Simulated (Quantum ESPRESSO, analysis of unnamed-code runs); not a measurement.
Records of electronic-structure calculations.

### Vibrations at Mg_Al-H in AlN (P6_3mc) from displaced atoms (Quantum ESPRESSO)

The cell holds 97 atoms: 47 Al, 48 N, 1 Mg and 1 H. Cell: a = 10.713 Å, b = 10.713 Å, c = 9.905 Å, α = 90.0°, β = 90.0°, γ = 120.0°. It derives from AlN. Nearest the centre at fractional (0.500, 0.667, 0.440): N82 at 0.27 Å, H97 at 1.32 Å, Mg77 at 1.85 Å, Al30 at 2.00 Å, Al76 at 2.00 Å, Al73 at 2.02 Å, N33 at 3.06 Å, N79 at 3.06 Å.

| Item | Value |
| --- | --- |
| method | Quantum ESPRESSO plane-wave DFT, LDA, GBRV 1.5 LDA potentials; relaxation of all atoms of a defect supercell at fixed charge in a uniform background (and 2 further levels or steps) |
| program | Quantum ESPRESSO 7.5 and analysis of the unnamed code runs 0.2.0 |
| settings of one run | cutoff 612.256 eV, 204 bands, valence Mg: 10.0, N: 5.0, Al: 3.0, H: 1.0 e, potential kinds Mg: us, N: us, Al: us, H: us, LDA form PZ81 |
| cost | 25 runs, 28 min in all on 4 MPI ranks of Arm Neoverse V1, shared host (the runs of this entry) |
| notes | The program’s warnings: negative rho. Limits: harmonic modes at zero temperature, one cell at the zone centre, and LDA’s own bond lengths, which move frequencies by a few per cent; hydrogen in a bridge or a short hydrogen bond is strongly anharmonic, and modes on the outer displaced atoms depend on the cut. |
| atoms displaced | 4 |
| highest modes | 3104, 970, 967, 635 cm⁻¹ |
| highest mode lies on | H97, share 0.94 |

The highest mode lies at 3104 cm⁻¹, with a share of 0.94 on H97. In the relaxed cell the nearest neighbours of H97 are N82 at 1.05 Å, Al30 at 1.99 Å and Al76 at 1.99 Å.

[Hosts, paths, dates, database ids (printed as entryN), source tags and the programs' standing remarks are cut or masked in the printed files.]
